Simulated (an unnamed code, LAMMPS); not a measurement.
# Liquid K(F,Br) at 930 K (94 atoms): a short ab initio trajectory, part 2 of 3

How do the atoms of liquid K(F,Br) at 930 K (94 atoms) move, and what local order do they keep?

unnamed code; Kohn-Sham DFT, PBE, PAW (set soft_2), plane waves.

The cell: 47 K, 18 F and 29 Br. The network of bonds at the start is that of the classical potential that made the cell. The ion parameters were fitted for water, not for melts. The Brillouin zone is sampled at Γ only, in a cell whose shortest periodic width is 15 Å.

So far. Step 3 (Dynamics started at 900 K): Mean square displacement from the first frame to the last: K 0.11 Å², F 0.16 Å², Br 0.041 Å².

## Step 3: Dynamics started at 900 K (continued)

The mean square displacement by time lag:

```
time lag (fs)  Br (Å²)   F (Å²)   K (Å²)
          1.0   2.0e-5   9.1e-5   5.7e-5
          2.0   8.0e-5   3.6e-4   2.3e-4
          3.0   1.8e-4   8.0e-4   5.1e-4
          4.0   3.2e-4  0.00142   9.0e-4
          6.0   7.0e-4  0.00315  0.00200
          7.0   9.5e-4  0.00425  0.00271
          8.0  0.00123  0.00551  0.00352
          9.0  0.00155  0.00692  0.00443
         10.0  0.00190  0.00847  0.00544
         11.0  0.00229   0.0102  0.00655
         12.0  0.00271   0.0120  0.00775
         14.0  0.00366   0.0161   0.0104
         15.0  0.00418   0.0183   0.0119
         16.0  0.00474   0.0206   0.0134
         17.0  0.00533   0.0231   0.0151
         18.0  0.00595   0.0257   0.0168
         19.0  0.00661   0.0284   0.0186
         20.0  0.00729   0.0312   0.0205
         22.0  0.00876   0.0371   0.0245
         23.0  0.00954   0.0401   0.0266
         24.0   0.0103   0.0433   0.0288
         26.0   0.0120   0.0500   0.0334
```

Over the second half of 51 fs the temperature averages 749 K with swings of 34 K r.m.s. From first frame to last F has the largest mean square displacement, 0.16 Å² at the end; the farthest move is 0.57 Å. The mean temperature of 749 K lies well off the 900 K of the input, so the thermostat hasn't yet brought the run to equilibrium. The run spans 0.05 ps, too short for its means to be equilibrium values.

## Step 4: Distances and neighbours late in the run

The g(r) is a mean over the second half; what follows it is taken at the last frame.

Density 2.12 g/cm³, 37.54 Å³ an atom.

Mean of 14 frames. Pair distribution functions g(r), in bins of 0.2 Å:

```
r (Å)  total   K-K  K-Br   K-F  Br-Br  Br-F   F-F
 2.20   0.06  0.00  0.00  0.30   0.00  0.00  0.00
 2.40   0.65  0.00  0.00  3.38   0.00  0.00  0.00
 2.60   1.17  0.00  0.00  6.08   0.00  0.00  0.00
 2.80   0.87  0.00  0.50  3.73   0.00  0.00  0.00
 3.00   0.84  0.21  1.34  1.96   0.00  0.00  0.00
 3.20   1.48  0.06  4.12  0.92   0.00  0.00  0.30
 3.40   1.42  0.63  3.12  1.17   0.00  0.46  0.53
 3.60   1.42  1.39  2.48  0.40   0.00  0.96  3.31
 3.80   1.00  0.78  1.52  0.28   0.23  1.90  1.00
 4.00   1.12  1.75  0.66  0.18   0.40  2.30  3.73
 4.20   0.94  1.29  0.58  0.45   1.24  1.52  1.36
 4.40   1.22  1.80  0.64  0.58   2.11  1.59  1.96
 4.60   0.89  1.33  0.51  0.22   1.69  1.44  0.64
 4.80   1.03  1.63  0.64  0.45   2.05  0.93  0.96
 5.00   0.92  1.36  0.35  0.44   2.42  0.99  1.18
 5.20   0.78  1.04  0.40  0.61   1.11  1.15  0.89
 5.40   0.72  0.85  0.48  0.69   0.90  1.06  0.47
 5.60   0.91  0.73  0.72  0.89   1.06  1.71  0.93
 5.80   0.93  0.69  0.94  1.38   0.63  1.10  0.24
 6.00   1.08  1.00  1.03  1.73   0.98  0.63  0.33
 6.20   1.03  0.74  1.08  1.50   1.06  0.85  0.71
 6.40   1.08  1.09  0.99  1.43   1.20  0.82  0.64
 6.60   1.12  0.90  1.39  1.30   1.12  0.80  0.42
 6.80   1.12  0.98  1.33  1.28   1.31  0.73  0.40
 7.00   1.06  0.80  1.42  1.29   0.64  0.83  0.55
 7.20   1.06  0.91  1.43  1.19   0.51  0.64  1.24
 7.40   0.92  0.87  1.18  0.79   0.44  0.96  0.84
```

Bonds by pair of elements; cutoffs follow the first minimum of g(r), held within bounds set by covalent radii, and pairs that aren't listed don't count as bonded:

```
pair A-B  cutoff (Å)  bonds  mean length (Å)  spread (Å)  shortest (Å)  B about A  A about B
    K-Br        4.13    154             3.44       0.294          2.85       3.28       5.31
     K-F        3.23     70             2.70        0.23          2.26       1.49       3.89
```

The cutoff for K-F falls short of the minimum of g(r), so counts run low and odd coordinations can be artefacts.

How many atoms have how many bonded neighbours:

```
element  mean  3   4   5  6  7  8
     Br  5.31  1   3  16  5  3  1
      F  3.89  4  12   2  0  0  0
      K  4.77  1  16  24  5  1  0
```

Bond angles, per cent of each kind in bins of 5°:

```
angle (°)  K-Br-K  Br-K-Br  Br-K-F  K-F-K  F-K-F
    50–55     0.9      0.0     0.0    0.0    0.0
    55–60     2.0      0.5     0.6    0.0    0.0
    60–65     4.3      0.0     1.7    1.0    0.0
    65–70     4.3      2.8     2.8    0.0    0.0
    70–75     7.5      3.3     8.3    0.0    0.0
    75–80    11.0      9.0     9.4    1.9    9.3
    80–85     6.6     11.8     8.3    8.6    9.3
    85–90     7.5     13.7    13.8   13.5   14.0
    90–95     6.3     10.4     5.5   12.5   14.0
   95–100     5.2      4.7     4.4    9.6    7.0
  100–105     5.2      7.1     5.5    6.7    4.7
  105–110     2.9      4.7     4.4    8.6    4.7
  110–115     2.3      3.3     3.3    5.8    7.0
  115–120     3.8      2.4     2.8    7.7    0.0
  120–125     4.0      2.8     3.3    2.9    0.0
  125–130     3.2      1.9     5.5    3.9    7.0
  130–135     2.6      2.4     3.9    3.9    0.0
  135–140     5.2      3.8     4.4    3.9    2.3
  140–145     2.9      1.9     1.7    1.0    4.7
  145–150     5.2      2.4     2.8    1.0    2.3
  150–155     2.6      2.4     3.3    1.9    4.7
  155–160     2.3      2.8     1.1    3.9    2.3
  160–165     0.9      1.9     1.1    0.0    2.3
  165–170     0.6      1.4     0.6    1.9    2.3
  170–175     0.9      1.9     1.1    0.0    2.3
  175–180     0.0      0.5     0.6    0.0    0.0
```

Bond angles (no mean is given where the spread exceeds 20°):

```
  angle  count  mean (°)  spread (°)
 K-Br-K    347         -           -
Br-K-Br    211         -           -
 Br-K-F    181         -           -
  K-F-K    104         -           -
  F-K-F     43         -           -
```

Bond length by coordination (bonds to H left out):

```
element  coordination  atoms  mean bond length (Å)
     Br             3      1                  3.60
     Br             4      3                  3.27
     Br             5     16                  3.41
     Br             6      5                  3.45
     Br             7      3                  3.57
     Br             8      1                  3.55
      F             3      4                  2.71
      F             4     12                  2.68
      F             5      2                  2.74
      K             3      1                  2.97
      K             4     16                  3.12
      K             5     24                  3.24
      K             6      5                  3.26
      K             7      1                  3.40
```

First main peaks of g(r), for some of the pairs, lie near 3.2 Å (K-Br), 2.6 Å (K-F) and 3.9 Å (Br-F).

## Step 5: Single point at the last frame

The last frame is solved once more, with the analyses that the dynamics left out.

Contents of input.yaml:

```yaml
crystal:
  lattice:
    - [15.2246, 0.0, 0.0]
    - [0.0, 15.2246, 0.0]
    - [0.0, 0.0, 15.2246]
  atoms:
    - { symbol: K, position: [0.51062, 0.2741, 0.48591] }
    - { symbol: K, position: [0.85646, 0.67778, 0.47258] }
    - { symbol: K, position: [0.44788, 0.38617, 0.13363] }
    - { symbol: K, position: [0.94344, 0.27859, 0.13804] }
    - { symbol: K, position: [0.07962, 0.29572, 0.6761] }
    - { symbol: K, position: [0.7712, 0.05698, 0.83228] }
    - { symbol: K, position: [0.83696, 0.62949, 0.17784] }
    - { symbol: K, position: [0.98151, 0.88765, 0.01711] }
    - { symbol: K, position: [0.52331, 0.61084, 0.11828] }
    - { symbol: K, position: [0.91615, 0.3317, 0.5053] }
    - { symbol: K, position: [0.63335, 0.70923, 0.29441] }
    - { symbol: K, position: [0.73804, 0.43176, 0.31727] }
    - { symbol: K, position: [0.06987, 0.65049, 0.71735] }
    - { symbol: K, position: [0.7604, 0.37646, 0.7705] }
    - { symbol: K, position: [0.35797, 0.69009, 0.28982] }
    - { symbol: K, position: [0.96203, 0.41741, 0.94028] }
    - { symbol: K, position: [0.68274, 0.43741, 0.0814] }
    - { symbol: K, position: [0.33933, 0.86545, 0.05739] }
    - { symbol: K, position: [0.19256, 0.3801, 0.33347] }
    - { symbol: K, position: [0.16619, 0.90623, 0.82522] }
    - { symbol: K, position: [0.59549, 0.23368, 0.9537] }
    - { symbol: K, position: [0.31412, 0.67069, 0.82043] }
    - { symbol: K, position: [0.91695, 0.93086, 0.69298] }
    - { symbol: K, position: [0.33819, 0.09222, 0.02825] }
    - { symbol: K, position: [0.00537, 0.1523, 0.89569] }
    - { symbol: K, position: [0.98734, 0.5309, 0.30571] }
    - { symbol: K, position: [0.2028, 0.29295, 0.89035] }
    - { symbol: K, position: [0.58997, 0.59504, 0.56776] }
    - { symbol: K, position: [0.74803, 0.19072, 0.22799] }
    - { symbol: K, position: [0.85538, 0.64146, 0.86094] }
    - { symbol: K, position: [0.9014, 0.94264, 0.26508] }
    - { symbol: K, position: [0.08755, 0.80119, 0.31396] }
    - { symbol: K, position: [0.65203, 0.79555, 0.83868] }
    - { symbol: K, position: [0.6013, 0.91987, 0.0794] }
    - { symbol: K, position: [0.41621, 0.48993, 0.90539] }
    - { symbol: K, position: [0.1506, 0.69345, 0.11084] }
    - { symbol: K, position: [0.30026, 0.82749, 0.56928] }
    - { symbol: K, position: [0.31238, 0.52658, 0.55068] }
    - { symbol: K, position: [0.0965, 0.20084, 0.37679] }
    - { symbol: K, position: [0.51456, 0.01861, 0.69882] }
    - { symbol: K, position: [0.72367, 0.10787, 0.61186] }
    - { symbol: K, position: [0.37681, 0.12261, 0.32455] }
    - { symbol: K, position: [0.44069, 0.94015, 0.31496] }
    - { symbol: K, position: [0.17679, 0.96514, 0.18598] }
    - { symbol: K, position: [0.36102, 0.2938, 0.71573] }
    - { symbol: K, position: [0.08456, 0.07705, 0.58071] }
    - { symbol: K, position: [0.71522, 0.88158, 0.54701] }
    - { symbol: F, position: [0.80607, 0.4928, 0.9228] }
    - { symbol: F, position: [0.22688, 0.80077, 0.20613] }
    - { symbol: F, position: [0.53919, 0.43988, 0.01115] }
    - { symbol: F, position: [0.0591, 0.2374, 0.52302] }
    - { symbol: F, position: [0.69481, 0.69321, 0.45453] }
    - { symbol: F, position: [0.78231, 0.33123, 0.19521] }
    - { symbol: F, position: [0.19244, 0.94214, 0.991] }
    - { symbol: F, position: [0.22605, 0.69205, 0.66196] }
    - { symbol: F, position: [0.92415, 0.98637, 0.85721] }
    - { symbol: F, position: [0.04855, 0.31152, 0.88259] }
    - { symbol: F, position: [0.00222, 0.35351, 0.28496] }
    - { symbol: F, position: [0.37215, 0.98207, 0.15132] }
    - { symbol: F, position: [0.03471, 0.87565, 0.18225] }
    - { symbol: F, position: [0.65854, 0.56395, 0.20173] }
    - { symbol: F, position: [0.94324, 0.6873, 0.30378] }
    - { symbol: F, position: [0.83381, 0.51522, 0.42281] }
    - { symbol: F, position: [0.49163, 0.7599, 0.19743] }
    - { symbol: F, position: [0.70452, 0.97184, 0.67469] }
    - { symbol: Br, position: [0.50148, 0.03909, 0.4884] }
    - { symbol: Br, position: [0.43059, 0.68155, 0.48478] }
    - { symbol: Br, position: [0.58056, 0.00678, 0.89847] }
    - { symbol: Br, position: [0.46237, 0.49083, 0.68744] }
    - { symbol: Br, position: [0.88724, 0.18265, 0.69905] }
    - { symbol: Br, position: [0.17766, 0.12458, 0.76438] }
    - { symbol: Br, position: [0.22466, 0.19142, 0.20987] }
    - { symbol: Br, position: [0.5406, 0.1592, 0.13824] }
    - { symbol: Br, position: [0.47099, 0.44329, 0.33491] }
    - { symbol: Br, position: [0.92902, 0.0885, 0.10339] }
    - { symbol: Br, position: [0.25374, 0.98083, 0.36955] }
    - { symbol: Br, position: [0.88463, 0.99595, 0.49413] }
    - { symbol: Br, position: [0.09023, 0.86937, 0.58516] }
    [... 10 atom lines left out ...]
    - { symbol: Br, position: [0.90762, 0.47725, 0.66838] }
    - { symbol: Br, position: [0.30459, 0.55762, 0.10921] }
    - { symbol: Br, position: [0.15664, 0.59038, 0.38154] }
    - { symbol: Br, position: [0.78219, 0.74384, 0.68943] }
    - { symbol: Br, position: [0.00613, 0.52482, 0.08894] }
    - { symbol: Br, position: [0.57607, 0.21985, 0.71133] }
kpoints:
  mp_grid: { grid: [1, 1, 1] }
hamiltonian:
  xc: pbe
scf:
  occupations: { method: fixed }
output:
  forces: true
  stress: true
  populations: true
  dos:
    method: { smearing: { sigma: 0.15 } }
    de: 0.1
    projected: { site_lists: { Br: [Br], F: [F], K: [K] } }
  eigenvalues: true
  write_density: true
  write_potential: true
  volumetric_format: npy
  elf: true
```

Started as:

```bash
$ dft run input.yaml --threads 4 --pin off --max-ram 8192MiB --backend cpu --events-out ev --progress --plain --runs-dir out
```

Numbers of over 12 decimals in the logs are rounded to 6 here.

The program printed:

```text
[...]
Crystal: 94 atoms, lattice volume = 3528.886 Å³
Basis set: ecut = 420 eV, 68891 PW (Γ), exchange–correlation on 216×216×216 points (8 copies of the dense FFT grid, shifted against one another)
Bands: 470, of which v1, the nominal top of the filled ones, is band 376 counted from 1 (375 counted from 0)
Symmetry: 1 space group operations
[...]
k-points: 1
[...]
SCF iter   1: F=—  HF=-167671.197446 eV  |F-HF|=—  |Δ(HF+E_count)|=         —  Δρ=7.86e-4  dr2=8.66e-2  ethr=1.77e-3  ⟨swp⟩=5.0  Hψ=1481  notcnv=0  defer=90
[...]
SCF iter   9: F=-167671.187732 eV  HF=-167671.187732 eV  |F-HF|=3.73e-8  |Δ(HF+E_count)|=   2.80e-7  Δρ=1.59e-6  dr2=6.19e-8  ethr=1.33e-11  ⟨swp⟩=27.0  Hψ=4861  notcnv=0
SCF 1 converged in 9 iterations: F = -167671.187732 eV  dr2 = 6.19e-8
[...]
WARN: The input density's exchange-correlation potential varies sharply where the density is thin. Do not read a vacuum level from v_tot or v_xc, or from such a field of the output density. On a cell that repeats whose density bears no net charge and no dipole along the vacuum's axis use v_es (v_loc + v_h of the components); [...]
SCF converged after 9 iterations
Free energy (F): -167671.187732 eV
[...]
Internal energy: -167671.187732 eV  (E = F + TS)
E sigma→0 (E₀):  -167671.187732 eV
Fermi energy:    0.467789 eV
[...]
--- Forces (eV/Å), atoms counted from 1 ---
  atom   1  K      0.07765020     0.08413444     0.04792686
  atom   2  K     -0.06292681    -0.50835846    -0.16606296
  atom   3  K     -0.32617992    -0.35146737     0.19461481
  atom   4  K     -0.01818073     0.92485760     0.40515957
  atom   5  K     -0.10033211     0.34756110     0.24511332
  atom   6  K      0.21207855    -0.12872639     0.27436868
  atom   7  K      0.05018589     0.27296773    -0.08025793
  atom   8  K      0.34933955     0.48089017    -0.15700258
  atom   9  K     -0.24079156     0.19767259    -0.14118891
  atom  10  K     -0.34156753     0.22402860    -0.15180529
  atom  11  K     -0.19203153     0.03061331     0.43788816
  atom  12  K     -0.20673747     0.28089093     0.29517810
  atom  13  K      0.44357345    -0.29884869    -1.08819373
  atom  14  K      0.06137997    -0.01932329     0.32488948
[...]
atom  93  Br     0.02150959     0.49391163     0.70674627
  atom  94  Br    -0.08849912     0.30431240     0.06626491
  max |Σ_I F_I| component: 2.15e-5 eV/Å
--- Stress (GPa, compression-positive) ---
       -0.099377       0.068238      -0.005245
        0.068238      -0.017751      -0.108550
       -0.005245      -0.108550      -0.386084
  P = ⅓ Tr σ = -0.1677 GPa (-1.677 kbar)
--- Band table (eV) ---
[...]
--- Löwdin populations: 94 sites ---
  site symbol       q [e]
     0      K      8.2511
     1      K      8.1568
     2      K      8.2334
[...]
93     Br      7.6754
  spilling = 0.004292 (of n_electrons = 752.000000)
```

Elapsed: 61 s, on 4 threads of Arm Neoverse V2, shared host; peak memory 4.4 GiB.

The program notes that the exchange-correlation potential is rough where the density is thin.

The run gave:

```
free energy                                      : -167671.1877 eV
free energy per atom                             : -1783.7360 eV/atom
SCF cycles                                       : 9
pressure                                         : -0.1677 GPa
r.m.s. force component                           : 0.3322 eV/Å
longest force                                    : 1.252 eV/Å
Fermi energy                                     : 0.4678 eV
gap (highest filled to lowest empty level) : 3.336 eV
spilling of the projection                       : 0.004292
```

Length of the force by element:

```
element  coordination  atoms  mean length of the force (eV/Å)  spread  least   most
     Br           all     29                            0.423   0.256  0.102   1.03
      F           all     18                            0.494   0.227  0.240  0.950
      K           all     47                            0.557   0.297  0.124   1.25
```

Löwdin charges by element (they lack the spilled electrons, 0.034 e an atom on average):

```
element  coordination  atoms  mean charge (e)  spread   least    most
     Br           all     29           -0.676  0.0083  -0.691  -0.657
      F           all     18           -0.795  0.0043  -0.805  -0.789
      K           all     47            0.790  0.0269   0.742   0.848
```

States in the cell by windows of 1 eV, zero at the Fermi level; the larger projections on atomic orbitals stand beside the total:

```
from (eV)  to (eV)  total   Br p   F p   K s  Br s    K p
      -18      -14    0.0    0.0   0.0   0.0   0.0    0.0
      -14      -13   19.6    0.0   0.0   0.7   9.7    9.0
      -13      -12  178.2    0.4   0.2   2.3  36.6  138.5
      -12      -11  140.4    0.3   0.5   0.4   8.6  130.5
      -11      -10    1.8    0.0   0.0   0.0   0.1    1.7
      -10       -3    0.0    0.0   0.0   0.0   0.0    0.0
       -3       -2   13.2    0.8  11.8   0.3   0.0    0.1
       -2       -1  127.8   57.7  63.8   3.9   0.1    0.8
       -1        0  140.2  107.5  28.7   2.0   0.1    0.5
        0        1    0.9    0.7   0.1   0.0   0.0    0.0
        1        3    0.0    0.0   0.0   0.0   0.0    0.0
        3        4    2.8    0.1   0.0   2.2   0.3    0.0
        4        5   20.6    1.1   0.2  15.2   1.0    0.1
```

With fixed occupations the program's Fermi level is the highest filled level; weight inside the gap is the broadening of levels at its edges.

Between -26 and -18 eV lie 36 more states.

The stored curve holds about 658 of the 752 electrons; the rest, give or take the few that broadening carries across the Fermi level, lie in deeper levels below its range.

[end of part 2 of 3]

[Logs are printed without paths, hosts, clocks, repeated set-up lines and the standing remarks that a program may print on its own settings, such as how far it seeks lower states.]

[Hosts, paths, dates, database ids (printed as entryN), source tags and the programs' standing remarks are cut or masked in the printed files.]
